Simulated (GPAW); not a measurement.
## S/Ti(0001): dipole along the normal against field, fitted and tested on a withheld row

System: S/Ti(0001), 4 Ti and 1 S in the cell. Cell as run: a = 2.950, b = 2.950, c = 27.227 Å, angles 90.0, 90.0, 60.0°, 5 atoms. From the study “Screening of a field by S/Ti(0001)”.

Method: GPAW, PAW setups; slab in vacuum, relaxation; induced dipole against applied field (GPAW 26.7.0). Settings shared by all rows: cutoff 400 eV. The runs had no spin polarisation, so a magnetic state, which thin layers of d-metal atoms can have, wasn't tested. The in-plane lattice was kept as typed, which isn't the functional's own and leaves some strain; spin-orbit coupling and temperature are left out.

The table, with one value held back:

| field (V/Å) | dipole along the normal (e·Å) |
| --- | --- |
| -0.2 | -0.1597 |
| -0.1 | -0.1095 |
| -0.05 | -0.0843 |
| 0 | -0.0591 |
| 0.05 | -0.0339 |
| 0.1 | -0.0087 |
| 0.2 | 0.0419 |
| 0.3 | ? |

Q: Choose a law, fit it, and give the withheld dipole along the normal (field = 0.3 V/Å).

**Law.** In a weak field the induced dipole is proportional to the field, so the points should lie on a straight line whose intercept is the permanent dipole. In symbols, p = c0 + c1 F, with dipole along the normal in e·Å.

**Fit.** Least squares on 7 rows: the means are -3.9651e-18 for F and -0.0590429 for the value; the sums about the means are Sxx = 0.105 and Sxy = 0.05292. So c1 = Sxy/Sxx = 0.504 and c0 = -0.0590429 − c1 × (-3.9651e-18) = -0.059043.

| field (V/Å) | computed | fit | computed − fit |
| --- | --- | --- | --- |
| -0.2 | -0.1597 | -0.15984 | 0.00014 |
| -0.1 | -0.1095 | -0.10944 | -0.00006 |
| -0.05 | -0.0843 | -0.08424 | -0.00006 |
| 0 | -0.0591 | -0.05904 | -0.00006 |
| 0.05 | -0.0339 | -0.03384 | -0.00006 |
| 0.1 | -0.0087 | -0.00864 | -0.00006 |
| 0.2 | 0.0419 | 0.04176 | 0.00014 |

The slope, 0.504 e Å²/V, is the response of the cell; times 14.40 eV Å it is a polarisability volume α of 7.26 Å³. Over the cell's area of 7.537 Å², 4πα/A = 12.1 Å, which in a slab model is d (1 − 1/ε).

**Prediction.** At field = 0.3 V/Å the law predicts 0.09216 e·Å. The computed value is 0.0925 e·Å, 0.00034 above the prediction (0.4 % of it). The row lies beyond the fitted rows, so this is an extrapolation. The miss is 3.8 times the rms residual of the fit, 0.00009.

Measured cost of this study's runs, whether or not they are used above (GPAW, whole script, PBE, Ti4S, 5 atoms, k-mesh 12×12, cutoff 400 eV): 8 runs, 2.5 to 10 min each, on 1 thread of Arm Neoverse V1, shared host.

[Hosts, paths, dates, database ids (printed as entryN), source tags and the programs' standing remarks are cut or masked in the printed files.]
